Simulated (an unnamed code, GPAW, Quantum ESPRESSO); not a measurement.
**The valence band of NiSb as photoemission sees it**

Aim: the valence spectrum of NiSb from He I to hard X-rays, and which orbitals make each feature.

Program: unnamed code, Quantum ESPRESSO 7.5 and GPAW 26.7.0. Level of theory: DFT, PBEsol, plane-wave PAW, default files, scalar-relativistic, in the first sound run; inputs show where later runs differ. Results are calculated unless marked as measured.

The database entry behind the starting cell differs from later determinations by our own check (c about 0.3 % short), so it need not match the best structure at ambient conditions.

## Step 1: The starting structure

Symmetry: P6_3/mmc, No. 194, hexagonal system. The conventional cell has a = 3.928 Å, b = 3.928 Å, c = 5.120 Å, α = 90.00°, β = 90.00°, γ = 120.00°. Nearest to Sb lie 6 Ni at 2.60 Å. Nearest to Ni lie 2 Ni at 2.56 Å and 6 Sb at 2.60 Å. Farther neighbours are not listed.

Coordinates:

```cif
data_structure
_symmetry_space_group_name_H-M 'P 1'
_symmetry_Int_Tables_number 1
_cell_length_a 3.9280
_cell_length_b 3.9280
_cell_length_c 5.1200
_cell_angle_alpha 90.000
_cell_angle_beta 90.000
_cell_angle_gamma 120.000
_cell_volume 68.41
loop_
_atom_site_label
_atom_site_type_symbol
_atom_site_fract_x
_atom_site_fract_y
_atom_site_fract_z
_atom_site_occupancy
Sb1 Sb 0.66667 0.33333 0.75000 1
Sb2 Sb 0.33333 0.66667 0.25000 1
Ni3 Ni 0.00000 0.00000 0.50000 1
Ni4 Ni 0.00000 0.00000 0.00000 1
```

## Step 2: Self-consistent run, DOS and bands

First the ground state, then the DOS by atom and shell, which the cross sections turn into spectra. The DOS is taken on a denser mesh than the density.

File input.yaml:

```yaml
crystal:
  lattice:
    - [3.928, 0.0, 0.0]
    - [-1.964, 3.4017477861, 0.0]
    - [0.0, 0.0, 5.12]
  atoms:
    - { symbol: Sb, position: [0.6666666667, 0.3333333333, 0.75] }
    - { symbol: Sb, position: [0.3333333333, 0.6666666667, 0.25] }
    - { symbol: Ni, position: [0.0, 0.0, 0.5], spin: 1.0 }
    - { symbol: Ni, position: [0.0, 0.0, 0.0], spin: 1.0 }
magnetization:
  spin_polarized: true
kpoints:
  mp_grid: { grid: [12, 12, 8] }
  band_path:
    path:
      - [[0.0, 0.0, 0.0], [0.5, 0.0, 0.0], [0.333333, 0.333333, 0.0], [0.0, 0.0, 0.0], [0.0, 0.0, 0.5], [0.5, 0.0, 0.5], [0.333333, 0.333333, 0.5], [0.0, 0.0, 0.5]]
      - [[0.5, 0.0, 0.5], [0.5, 0.0, 0.0]]
      - [[0.333333, 0.333333, 0.5], [0.333333, 0.333333, 0.0]]
    npoints: 10
scf:
  occupations: { method: fermi_dirac, width: 0.05 }
  n_extra_bands: 12
hamiltonian:
  xc: pbesol
  pseudopotentials: { kind: paw }
output:
  forces: true
  stress: true
  dos:
    projected: true
    de: 0.05
    e_range: [-36, 12]
    nscf_kmesh: { grid: [18, 18, 12] }
  fatbands: true
```

On the command line:

```sh
dft run input.yaml --threads 4 --pin off --max-ram 8192MiB --backend cpu --events-out ev --progress --plain --runs-dir out
```

Numbers of over 12 decimals in the logs are rounded to 6 here.

The program printed:

```text
scf.n_extra_bands = 12 over 33 filled bands (N_el = 66.0): the run solves 45 bands
Engine: dft, aarch64-unknown-linux-gnu
Pseudopotentials: kind: paw
Pseudopotential: Sb, paw, valence charge 15, recommended cutoff 420 eV (normal), Sb.paw
Pseudopotential: Ni, paw, valence charge 18, recommended cutoff 420 eV (normal), Ni.paw
Functional definition: PBEsol
  exchange = pbesol_x
  correlation = pbesol_c
Crystal: 4 atoms, lattice volume = 68.414 Å³
Basis set: ecut = 420 eV, 1385 PW (Γ), exchange–correlation on 54×54×72 points (8 copies of the dense FFT grid, shifted against one another)
Bands: 45, of which v1, the nominal top of the filled ones, is band 33 counted from 1 (32 counted from 0)
Symmetry: 24 space group operations
Space group: P63/mmc (ITA 194), of the structure as read, at distance tolerance 4.1e-5 Å
Magnetic group: BNS 194.263 (UNI 1493), of the structure as read, at distance tolerance 4.1e-5 Å
k-points: 95 of 1152
Non-local potential: Sb, projectors of the file, l = 0: 2, l = 1: 2, l = 2: 2, l = 3: 2
Non-local potential: Ni, projectors of the file, l = 0: 3, l = 1: 2, l = 2: 3, l = 3: 1
PAW form: soft (Blöchl's): semilocal exchange-correlation on the pseudo side does not see the compensation charge
PAW frozen core: Sb, regenerated for the run's functional, and the local potential with it (the file was generated under x = pbe(κ = 0.804, μ = 0.219515), c = pbe(β = 0.066725))
PAW frozen core: Ni, regenerated for the run's functional, and the local potential with it (the file was generated under x = pbe(κ = 0.804, μ = 0.219515), c = pbe(β = 0.066725))
PAW one-centre angular grid: Sb, 590 points (default); XC on 64 Gauss nodes
PAW one-centre angular grid: Ni, 590 points (default); XC on 64 Gauss nodes
Initial density: superposition of atomic densities (chi_scale 0.1, normalization cell)
Starting moments: Σ|m| = 2 μB on 2 of 4 sites
Initial wavefunctions: pseudopotential atomic-orbital guess
Functional: x = pbesol(κ = 0.804, μ = 0.123457), c = pbesol(β = 0.046)
iter 1 solved again at ethr=1.95e-3 eV; its pass at ethr=3.10e-3 eV (dr2=1.28e0 eV) is discarded
SCF iter   1: F=—  HF=-24423.950061 eV  |F-HF|=—  |Δ(HF+E_count)|=         —  Δρ=7.39e-2 (↑6.68e-2 ↓7.39e-2)  dr2=1.30e0  dr2_m=2.89e0  M=0.235 μB ∫|m|=0.322 μB  β_m=0.30  ethr=1.95e-3  ⟨swp⟩=2.4  Hψ=45196  notcnv=0
Mixer restart at iter 1: flushing history
preconditioner: auto → Kerker (q_TF=auto, 2.712 Å⁻¹)  [metal: Δε(μ)=0.014 eV  Ē_g=20.071 eV  σ=0.050 eV  W_gap=0.07  n_scr=22 (ndim 8)  ℏωp=31.7 eV  f_vac=0.000  D(μ)=2.31/eV (n_scr^D=22)]
spin=Collinear: Kerker preconditioning applied to the charge; magnetization (m = ρ↑ − ρ↓) channel mixes plain (no charge-response kernel on spin).
SCF iter   2: F=—  HF=-24425.082441 eV  |F-HF|=—  |Δ(HF+E_count)|=    1.13e0  Δρ=7.02e-2 (↑3.93e-2 ↓7.02e-2)  dr2=1.84e0  dr2_m=1.75e0  M=0.125 μB ∫|m|=0.209 μB  β_m=0.65  ethr=1.95e-3  ⟨swp⟩=2.0  Hψ=10404  notcnv=0  defer=8
SCF iter   3: F=—  HF=-24427.695952 eV  |F-HF|=—  |Δ(HF+E_count)|=    2.61e0  Δρ=3.05e-2 (↑3.05e-2 ↓1.19e-2)  dr2=4.82e-1  dr2_m=1.43e-1  M=0.028 μB ∫|m|=0.065 μB  β_m=0.69  ethr=1.95e-3  ⟨swp⟩=3.2  Hψ=18880  notcnv=0  defer=424
SCF iter   4: F=—  HF=-24427.463886 eV  |F-HF|=—  |Δ(HF+E_count)|=   2.32e-1  Δρ=1.70e-2 (↑1.70e-2 ↓1.18e-2)  dr2=6.67e-1  dr2_m=4.68e-3  M=-0.006 μB ∫|m|=0.006 μB  β_m=0.67  ethr=7.31e-4  ⟨swp⟩=2.4  Hψ=17479  notcnv=0  defer=930
SCF iter   5: F=—  HF=-24427.358594 eV  |F-HF|=—  |Δ(HF+E_count)|=   1.05e-1  Δρ=3.24e-3 (↑2.51e-3 ↓3.24e-3)  dr2=5.06e-2  dr2_m=3.39e-4  M=0.002 μB ∫|m|=0.008 μB  β_m=0.83  ethr=7.31e-4  ⟨swp⟩=2.0  Hψ=10215  notcnv=0  defer=930
SCF iter   6: F=—  HF=-24427.355042 eV  |F-HF|=—  |Δ(HF+E_count)|=   3.55e-3  Δρ=3.58e-3 (↑2.90e-3 ↓3.58e-3)  dr2=1.61e-2  dr2_m=1.05e-4  M=-0.002 μB ∫|m|=0.002 μB  β_m=0.88  ethr=7.66e-5  ⟨swp⟩=2.0  Hψ=11570  notcnv=0  defer=928
SCF iter   7: F=—  HF=-24427.356597 eV  |F-HF|=—  |Δ(HF+E_count)|=   1.55e-3  Δρ=2.25e-3 (↑1.16e-3 ↓2.25e-3)  dr2=4.66e-3  dr2_m=2.23e-4  M=-0.002 μB ∫|m|=0.003 μB  β_m=0.94  ethr=2.44e-5  ⟨swp⟩=2.2  Hψ=10399  notcnv=0  defer=928
SCF iter   8: F=—  HF=-24427.356767 eV  |F-HF|=—  |Δ(HF+E_count)|=   1.70e-4  Δρ=4.41e-4 (↑4.41e-4 ↓1.51e-4)  dr2=2.59e-4  dr2_m=2.65e-5  M=-0.001 μB ∫|m|=0.001 μB  β_m=0.97  ethr=7.06e-6  ⟨swp⟩=2.0  Hψ=11268  notcnv=0  defer=930
SCF iter   9: F=—  HF=-24427.356748 eV  |F-HF|=—  |Δ(HF+E_count)|=   1.90e-5  Δρ=2.73e-4 (↑2.73e-4 ↓2.25e-4)  dr2=1.59e-4  dr2_m=4.00e-7  M=-0.000 μB ∫|m|=0.000 μB  β_m=0.98  ethr=3.92e-7  ⟨swp⟩=1.0  Hψ=8550  notcnv=0  defer=930
SCF iter  10: F=—  HF=-24427.356727 eV  |F-HF|=—  |Δ(HF+E_count)|=   2.11e-5  Δρ=7.12e-5 (↑6.86e-5 ↓7.12e-5)  dr2=1.01e-5  dr2_m=1.71e-9  M=-0.000 μB ∫|m|=0.000 μB  β_m=0.99  ethr=2.41e-7  ⟨swp⟩=2.0  Hψ=9854  notcnv=0  defer=930
SCF iter  11: F=—  HF=-24427.356727 eV  |F-HF|=—  |Δ(HF+E_count)|=   3.88e-8  Δρ=2.17e-5 (↑2.17e-5 ↓2.17e-5)  dr2=9.55e-7  dr2_m=1.47e-11  M=-0.000 μB ∫|m|=0.000 μB  β_m=1.00  ethr=1.54e-8  ⟨swp⟩=1.8  Hψ=9110  notcnv=0  defer=930
SCF iter  12: F=—  HF=-24427.356727 eV  |F-HF|=—  |Δ(HF+E_count)|=   7.31e-8  Δρ=1.15e-6 (↑1.08e-6 ↓1.15e-6)  dr2=2.85e-9  dr2_m=1.69e-12  M=0.000 μB ∫|m|=0.000 μB  β_m=1.00  ethr=1.45e-9  ⟨swp⟩=2.0  Hψ=9715  notcnv=0  defer=930
SCF iter  13: F=-24427.356727 eV  HF=-24427.356727 eV  |F-HF|=8.38e-9  |Δ(HF+E_count)|=  7.39e-10  Δρ=2.05e-6 (↑1.98e-6 ↓2.05e-6)  dr2=7.75e-9  dr2_m=8.34e-13  M=0.000 μB ∫|m|=0.000 μB  ethr=4.32e-12  ⟨swp⟩=8.2  Hψ=40653  notcnv=0
SCF 1 converged in 13 iterations: F = -24427.356727 eV  dr2 = 7.75e-9
  greatest PAW one-centre occupation: 1.001 electrons in one spin orbital (limit 2), on the Ni atom at site 2 (counted from 0), in its partial waves of l = 1
WARN: the starting moments were not kept: the SCF closed with an absolute magnetisation of 7.3e-7 μB, where they sum to 2 μB in size (2 sites). That is at most 0.1 of that sum. Measured as dr2_m measures the in/out step, that magnetisation stands 4.1e-13 eV from none, at or under the dr2_threshold of 1.0e-7 eV: it is no larger than a step whose dr2_m would equal this threshold. The system may hold no moment; this SCF [...]
NSCF: frozen V_eff on 93 k-points
NSCF: frozen V_eff on 259 k-points
SCF converged after 13 iterations
Magnetization: 0.0000 μB (33.0000 up, 33.0000 down)
Absolute magnetization: 0.0000 μB (∫|ρ↑−ρ↓|, with the PAW one-centre terms)
Spin contamination: 0.0000 ħ² per cell (⟨S²⟩ above its minimum at these occupations)
Per-site moments (μB) at R_I (Å): [(-9.11990898788545e-10, 1.074201), (-9.119909217528983e-10, 1.074201), (2.1187559829552885e-7, 1.056), (2.118755980415735e-7, 1.056)]
Free energy (F): -24427.356727 eV
Harris-Foulkes:  -24427.356727 eV  (|F-HF|=8.38e-9)
Internal energy: -24427.341823 eV  (E = F + TS)
E sigma→0 (E₀):  -24427.349275 eV
Entropy (-TS):   -0.014904 eV (-3.726 meV/atom)
Fermi energy:    15.159461 eV
--- Per-component energies (eV) ---
  E_band       = -867.818607
  E_kinetic    = 989.585677
  E_local      = -11076.159449  (includes V_loc(G=0)·N_el)
  E_nonlocal   = 2013.199285
  E_hartree    = 4839.154151
  E_xc         = -445.986171
  E_vxc        = -414.843903  (∫ρ·V_xc dr)
  E_paw        = -12201.785107  (= ΣΔE_a)
  E_vpaw       = -2057.899182  (= ΣTr[D̂ρ^β])
  E_aug_tail   = 0.000911  (compensation charges beyond the density's cutoff)
  E_ewald      = -8546.409412
  E_core_change = 1.058292  (= ΣΔE_core)
  E_smearing   = -0.014904  (= −TS)
  E_closure    = 0.000000  (closes the sum)
  Σ components = -24427.356727   (vs F -24427.356727, Δ=0.00e0)
--- Forces (eV/Å), atoms counted from 1 ---
  atom   1  Sb     0.00000000     0.00000000     0.00000000
  atom   2  Sb    -0.00000000    -0.00000000    -0.00000000
  atom   3  Ni    -0.00000000    -0.00000000     0.00000000
  atom   4  Ni     0.00000000    -0.00000000     0.00000000
  max |Σ_I F_I| component: 2.31e-18 eV/Å
--- Stress (GPa, compression-positive) ---
       -1.695189       0.000000       0.000000
       -0.000000      -1.695189       0.000000
        0.000000       0.000000      -2.522641
  P = ⅓ Tr σ = -1.9710 GPa (-19.710 kbar)
--- Band table (eV; the first three rows and the last of 190) ---
  k-point 0 ↑: bands = [... 29 lower, 13.8200, 15.1345, 15.7120, 15.7120, 17.6461, 17.6461, 18.2404, 19.1719, ... 8 higher]
  k-point 1 ↑: bands = [... 29 lower, 13.7130, 15.0505, 15.8978, 15.8978, 17.6380, 17.6380, 18.3999, 18.6829, ... 8 higher]
  k-point 2 ↑: bands = [... 29 lower, 13.4978, 14.8776, 16.3271, 16.3271, 17.5989, 17.5989, 17.6455, 18.8495, ... 8 higher]
  k-point 94 ↓: bands = [... 29 lower, 13.1488, 13.7255, 13.7255, 13.8752, 13.8752, 19.4116, 19.4116, 22.5088, ... 8 higher]
```

Elapsed: 29 s, on 4 threads of Arm Neoverse V2, shared host; peak memory 0.89 GiB; 1.9 min of CPU time.

The column dr2 measures how far the density is from self-consistency, as an energy; F and HF (Harris–Foulkes) agree once it is small.

This step gave:

- free energy: -24427.3567 eV
- energy at zero smearing: -24427.3493 eV
- smearing term TS: 0.01490 eV
- Fermi energy: 15.16 eV
- symmetry operations: 24
- pressure: -1.971 GPa
- zero of energy: Fermi level
- share of occupied states in no projected shell: 0.0095 of the occupied states in the window
- DOS at the Fermi level: 1.958 states/eV/cell

Electronic bands along the path, in eV, zero at the Fermi level; # counts the bands kept:

| point | up #13 | up #14 | up #15 | up #16 | down #13 | down #14 | down #15 | down #16 |
| --- | --- | --- | --- | --- | --- | --- | --- | --- |
| Γ | -0.01 | 0.57 | 0.57 | 2.50 | -0.01 | 0.57 | 0.57 | 2.50 |
| halfway | -1.32 | -0.98 | -0.32 | 0.83 | -1.32 | -0.98 | -0.32 | 0.83 |
| M | -1.60 | -1.38 | -1.31 | -0.36 | -1.60 | -1.38 | -1.31 | -0.36 |
| halfway | -1.51 | -1.37 | -1.32 | 0.12 | -1.51 | -1.37 | -1.32 | 0.12 |
| K | -1.35 | -1.35 | -0.61 | -0.61 | -1.35 | -1.35 | -0.61 | -0.61 |
| halfway | -1.32 | -1.25 | -0.39 | 1.80 | -1.32 | -1.25 | -0.39 | 1.80 |
| Γ | -0.01 | 0.57 | 0.57 | 2.50 | -0.01 | 0.57 | 0.57 | 2.50 |
| halfway | -0.27 | 1.18 | 1.18 | 2.46 | -0.27 | 1.18 | 1.18 | 2.46 |
| A | 0.24 | 0.24 | 2.08 | 2.08 | 0.24 | 0.24 | 2.08 | 2.08 |
| halfway | -0.71 | -0.71 | 0.94 | 0.94 | -0.71 | -0.71 | 0.94 | 0.94 |
| L | -1.80 | -1.80 | 0.20 | 0.20 | -1.80 | -1.80 | 0.20 | 0.20 |
| halfway | -1.66 | -1.66 | -0.79 | -0.79 | -1.66 | -1.66 | -0.79 | -0.79 |
| H | -1.42 | -1.42 | -1.27 | -1.27 | -1.42 | -1.42 | -1.27 | -1.27 |
| halfway | -0.76 | -0.76 | -0.35 | -0.35 | -0.76 | -0.76 | -0.35 | -0.35 |
| A | 0.24 | 0.24 | 2.08 | 2.08 | 0.24 | 0.24 | 2.08 | 2.08 |
| jump to L | -1.80 | -1.80 | 0.20 | 0.20 | -1.80 | -1.80 | 0.20 | 0.20 |
| halfway | -1.64 | -1.50 | -0.97 | 0.36 | -1.64 | -1.50 | -0.97 | 0.36 |
| M | -1.60 | -1.38 | -1.31 | -0.36 | -1.60 | -1.38 | -1.31 | -0.36 |
| jump to H | -1.42 | -1.42 | -1.27 | -1.27 | -1.42 | -1.42 | -1.27 | -1.27 |
| halfway | -1.41 | -1.41 | -1.05 | -1.05 | -1.41 | -1.41 | -1.05 | -1.05 |
| K | -1.35 | -1.35 | -0.61 | -0.61 | -1.35 | -1.35 | -0.61 | -0.61 |

Of the projections kept (Sb s, Sb p, Ni s, Ni d, not projected), the largest for each band there; the rest of the weight can lie on other orbitals:

| point | up #13 | up #14 | up #15 | up #16 | down #13 | down #14 | down #15 | down #16 |
| --- | --- | --- | --- | --- | --- | --- | --- | --- |
| Γ | Ni d 0.87 | Sb p 0.84 | Sb p 0.84 | Sb p 0.67 | Ni d 0.87 | Sb p 0.84 | Sb p 0.84 | Sb p 0.67 |
| M | Ni d 0.89 | Ni d 0.99 | Ni d 1.00 | Ni d 0.71 | Ni d 0.89 | Ni d 0.99 | Ni d 1.00 | Ni d 0.71 |
| K | Ni d 1.00 | Ni d 1.00 | Ni d 0.51 | Ni d 0.51 | Ni d 1.00 | Ni d 1.00 | Ni d 0.51 | Ni d 0.51 |
| Γ | Ni d 0.87 | Sb p 0.84 | Sb p 0.84 | Sb p 0.67 | Ni d 0.87 | Sb p 0.84 | Sb p 0.84 | Sb p 0.67 |
| A | Sb p 0.48 | Sb p 0.48 | Sb p 0.72 | Sb p 0.72 | Sb p 0.48 | Sb p 0.48 | Sb p 0.72 | Sb p 0.72 |
| L | Ni d 0.92 | Ni d 0.92 | Sb p 0.56 | Sb p 0.56 | Ni d 0.92 | Ni d 0.92 | Sb p 0.56 | Sb p 0.56 |

The DOS has structure finer than the step of the table below, so its rows give means over 2.5 eV, whole bins alone (the curve runs from -30.7 to 9.62 eV). Peaks (eV: height): total -29.07: 105, -1.98: 17.4; Ni 3d -2.77: 7.26, -1.98: 16.5, -1.38: 10.1; Sb 5p -5.38: 1.41, -3.48: 2.03, -2.98: 2.26, 2.62: 1.12; Sb 5s -9.57: 2.31; Ni 4s -9.68: 0.191, -6.17: 0.313, -3.48: 0.243, 5.22: 0.755.

* holds the states left over by the projection beside any projected weight of its own. Table of DOS by E, zero at the Fermi level; means over each step; values in states/eV/cell:

| E (eV) | total | Ni 3d | Sb 5p | Sb 5s | Ni 4s | Ni 4p* | Sb 4d |
| --- | --- | --- | --- | --- | --- | --- | --- |
| -15.0 | 0 | 0 | 0 | 0 | 0 | 0 | 0 |
| -12.5 | 0.329 | 0.00144 | 0.0378 | 0.188 | 0.101 | 7.5e-4 | 0 |
| -10.0 | 1.23 | 0.0619 | 0.127 | 0.926 | 0.105 | 0.00803 | 5.9e-4 |
| -7.5 | 0.169 | 0.0122 | 0.0836 | 0.0443 | 0.0275 | 0.00162 | 1.3e-4 |
| -5.0 | 1.96 | 0.538 | 1.11 | 0.110 | 0.175 | 0.0234 | 0.00162 |
| -2.5 | 6.91 | 5.61 | 1.00 | 0.0524 | 0.0989 | 0.135 | 0.00405 |
| 0.0 | 2.30 | 1.30 | 0.737 | 0.137 | 0.0502 | 0.0751 | 9.8e-4 |
| 2.5 | 1.53 | 0.305 | 0.935 | 0.0596 | 0.106 | 0.122 | 6.2e-4 |
| 5.0 | 1.74 | 0.0765 | 0.406 | 0.0421 | 0.510 | 0.700 | 8.2e-4 |
| 7.5 | 2.10 | 0.0337 | 0.161 | 0.0202 | 0.156 | 1.73 | 2.3e-4 |

Simulated valence spectra by photon energy, shown to 13 eV, since a deeper line would dwarf them at some energies; the 100 % can be that line's tail at the edge; this run's widths, added to any smearing of the DOS itself: Gaussian 0.35 eV, Lorentzian 0.1 eV. The intensity by binding energy, zero at the Fermi level; values in % of the maximum within 13 eV:

| binding energy (eV) | 21.2 eV | 60 eV | 150 eV | 1486.7 eV | 9251.7 eV |
| --- | --- | --- | --- | --- | --- |
| -1.0 | 0.631 | 0.442 | 0.424 | 0.579 | 0.361 |
| -0.5 | 1.40 | 0.852 | 0.831 | 1.17 | 0.845 |
| 0.0 | 17.6 | 7.78 | 7.69 | 12.4 | 12.1 |
| 0.5 | 33.3 | 16.5 | 16.4 | 24.4 | 20.1 |
| 1.0 | 39.0 | 30.7 | 30.5 | 37.1 | 19.1 |
| 1.5 | 53.3 | 68.4 | 68.4 | 71.2 | 17.5 |
| 2.0 | 67.7 | 98.3 | 98.3 | 98.4 | 15.0 |
| 2.5 | 68.5 | 50.6 | 50.3 | 60.6 | 26.4 |
| 3.0 | 87.5 | 46.8 | 46.5 | 63.3 | 38.4 |
| 3.5 | 72.7 | 28.2 | 27.8 | 45.0 | 36.8 |
| 4.0 | 54.6 | 15.2 | 14.9 | 29.5 | 30.8 |
| 4.5 | 41.5 | 7.41 | 7.09 | 20.4 | 29.1 |
| 5.0 | 35.3 | 4.61 | 4.33 | 16.4 | 26.6 |
| 5.5 | 44.3 | 3.98 | 3.64 | 18.9 | 32.8 |
| 6.0 | 38.6 | 2.88 | 2.53 | 16.8 | 31.0 |
| 6.5 | 16.0 | 1.11 | 0.937 | 6.98 | 12.9 |
| 7.0 | 1.44 | 0.259 | 0.217 | 0.851 | 1.45 |
| 7.5 | 0.647 | 0.194 | 0.156 | 0.560 | 1.06 |
| 8.0 | 0.464 | 0.185 | 0.144 | 0.659 | 1.62 |
| 8.5 | 0.742 | 0.527 | 0.426 | 3.90 | 13.4 |
| 9.0 | 2.53 | 1.54 | 1.29 | 12.0 | 41.6 |
| 9.5 | 6.42 | 3.23 | 2.69 | 26.8 | 92.6 |
| 10.0 | 5.60 | 2.11 | 1.67 | 20.3 | 70.7 |
| 10.5 | 6.33 | 1.56 | 1.16 | 17.5 | 60.5 |
| 11.0 | 4.37 | 1.06 | 0.759 | 12.4 | 41.9 |
| 11.5 | - | 0.787 | 0.544 | 9.32 | 31.0 |
| 12.0 | - | 0.601 | 0.400 | 6.97 | 23.0 |
| 12.5 | - | 0.428 | 0.273 | 4.63 | 15.2 |

Maxima picked by a test of local sharpness, so broad peaks and shoulders can be missing; peaks within 0.45 eV of a curve's cut are left out. Valence peaks, by row:

| photon energy (eV) | binding energy (eV) | height (% of the maximum within 13 eV) | main shell | its share (%) |
| --- | --- | --- | --- | --- |
| 21.2 | 10.45 | 6.369 | Sb 5p | 91.7 |
| 21.2 | 9.6 | 6.915 | Sb 5p | 81.28 |
| 21.2 | 5.5 | 44.41 | Sb 5p | 95.08 |
| 21.2 | 3.55 | 73.77 | Sb 5p | 78.12 |
| 21.2 | 2.8 | 100 | Sb 5p | 64.8 |
| 21.2 | 1.95 | 68.73 | Ni 3d | 83.86 |
| 21.2 | 1.45 | 53.5 | Ni 3d | 73.14 |
| 60 | 29.1 | 1805 | Sb 4d | 99.99 |
| 60 | 2.75 | 60.65 | Ni 3d | 98.36 |
| 60 | 2 | 100 | Ni 3d | 99.5 |
| 150 | 29.1 | 5.456 | Sb 4d | 96.55 |
| 150 | 2.75 | 60.32 | Ni 3d | 99.23 |
| 150 | 2 | 100 | Ni 3d | 99.84 |
| 1487 | 29.1 | 3080 | Sb 4d | 99.99 |
| 1487 | 9.6 | 28.9 | Sb 5s | 85.43 |
| 1487 | 5.45 | 19.03 | Sb 5p | 63.44 |
| 1487 | 3.5 | 45.22 | Ni 3d | 57.9 |
| 1487 | 2.8 | 77.84 | Ni 3d | 72.77 |
| 1487 | 1.95 | 100 | Ni 3d | 94.87 |
| 9252 | 29.1 | 891.9 | Sb 4d | 99.92 |
| 9252 | 9.6 | 100 | Sb 5s | 94.63 |
| 9252 | 5.5 | 32.87 | Sb 5p | 63.78 |
| 9252 | 4.6 | 29.58 | Sb 5p | 62.54 |
| 9252 | 3.6 | 37.62 | Sb 5p | 76.45 |
| 9252 | 2.8 | 42.13 | Sb 5p | 76.37 |
| 9252 | 0.3 | 21.13 | Sb 5p | 56.12 |

Shapes are the site's partial DOS without matrix elements, which overweights lines from ligand s bands. Table of intensity, Ni L-alpha by emission energy less the core level's binding energy, zero at the Fermi level; read off at these points:

| emission energy less the core level's binding energy (eV) | intensity, Ni L-alpha (% of the unpolarised maximum) |
| --- | --- |
| -30 | 0.0356 |
| -29 | 0.136 |
| -28 | 0.0355 |
| -27 | 0.0333 |
| -26 | 0.0350 |
| -25 | 0.0378 |
| -24 | 0.0412 |
| -23 | 0.0452 |
| -22 | 0.0499 |
| -21 | 0.0555 |
| -20 | 0.0620 |
| -19 | 0.0699 |
| -18 | 0.0794 |
| -17 | 0.0911 |
| -16 | 0.106 |
| -15 | 0.124 |
| -14 | 0.150 |
| -13 | 0.187 |
| -12 | 0.265 |
| -11 | 0.476 |
| -10 | 1.18 |
| -9 | 1.26 |
| -8 | 0.753 |
| -7 | 1.18 |
| -6 | 3.70 |
| -5 | 7.36 |
| -4 | 21.3 |
| -3 | 55.3 |
| -2 | 98.9 |
| -1 | 43.3 |
| 0 | 12.7 |
| 1 | 2.58 |

Shapes are the site's partial DOS without matrix elements, which overweights lines from ligand s bands. Emission peaks, by row:

| line | energy (eV) | height (%) |
| --- | --- | --- |
| Ni L-alpha | -1.95 | 100 |

Recipe: projected DOS times atomic cross section and asymmetry factor (linear light, 10° from the polarisation), occupied states only, Fermi edge at 20 K, a Lorentzian width of 0.1 eV growing by 0 eV per eV of binding energy, and a resolution of 0.35 eV. Curves are cut 10 eV under the photon energy, above any shell that the free atom's threshold puts out of reach, or at the lower edge of the window: 11.2 eV at 21.2 eV, 30.7 eV at 60 eV, 30.7 eV at 150 eV, 30.7 eV at 1486.7 eV and 30.7 eV at 9251.7 eV. A star in tables and legends marks shells that hold the states left over by the projection (0.9 % of the filled ones), a stand-in for orbitals that the files don't project on. Matrix elements of the solid and inelastic losses aren't modelled, nor non-dipole terms, which matter above 3 keV.

Share of each shell in the spectrum's area (%), by photon energy:

| shell | 21.2 eV | 60 eV | 150 eV | 1486.7 eV | 9251.7 eV |
| --- | --- | --- | --- | --- | --- |
| Sb 5s | 0.1 | 0.4 | 1.4 | 3.1 | 26.8 |
| Sb 5p | 67.7 | 0.2 | 0.6 | 3.8 | 14.7 |
| Sb 4d | 0.0 | 81.9 | 1.3 | 82.6 | 53.8 |
| Ni 4s | 0.4 | 0.1 | 0.4 | 0.6 | 3.3 |
| Ni 3d | 31.2 | 17.5 | 96.2 | 9.9 | 1.4 |

Cross sections used, in Mb an electron:

| shell | 21.2 eV | 60 eV | 150 eV | 1486.7 eV | 9251.7 eV |
| --- | --- | --- | --- | --- | --- |
| Sb 5s | 0.016 | 0.056 | 0.023 | 7.3e-4 | 2.1e-5 |
| Sb 5p | 0.97 | 0.038 | 0.010 | 5.0e-4 | 7.5e-6 |
| Sb 4d | - | 4.8 | 0.035 | 0.0043 | 1.2e-5 |
| Ni 4s | 0.034 | 0.043 | 0.015 | 3.6e-4 | 6.7e-6 |
| Ni 3d | 0.56 | 1.1 | 0.45 | 6.8e-4 | 4.6e-7 |

The starting moments died away, so the state found is non-magnetic. At the Fermi level the DOS is 1.96 states/eV a cell, and on the broadened curves Ni 3d holds 50 % of the total there.

[end of part 1 of 9]

[Logs are printed without paths, hosts, clocks, repeated set-up lines and the standing remarks that a program may print on its own settings, such as how far it seeks lower states.]

[Hosts, paths, dates, database ids (printed as entryN), source tags and the programs' standing remarks are cut or masked in the printed files.]

[Maps of the electrostatic potential energy from the unnamed code leave out the sawtooth potential of an applied field or a dipole correction, so their vacuum need not be flat; work functions include it.]

[Peak lists hold at most the 14 tallest peaks of each spectrum; further lines can be left out.]
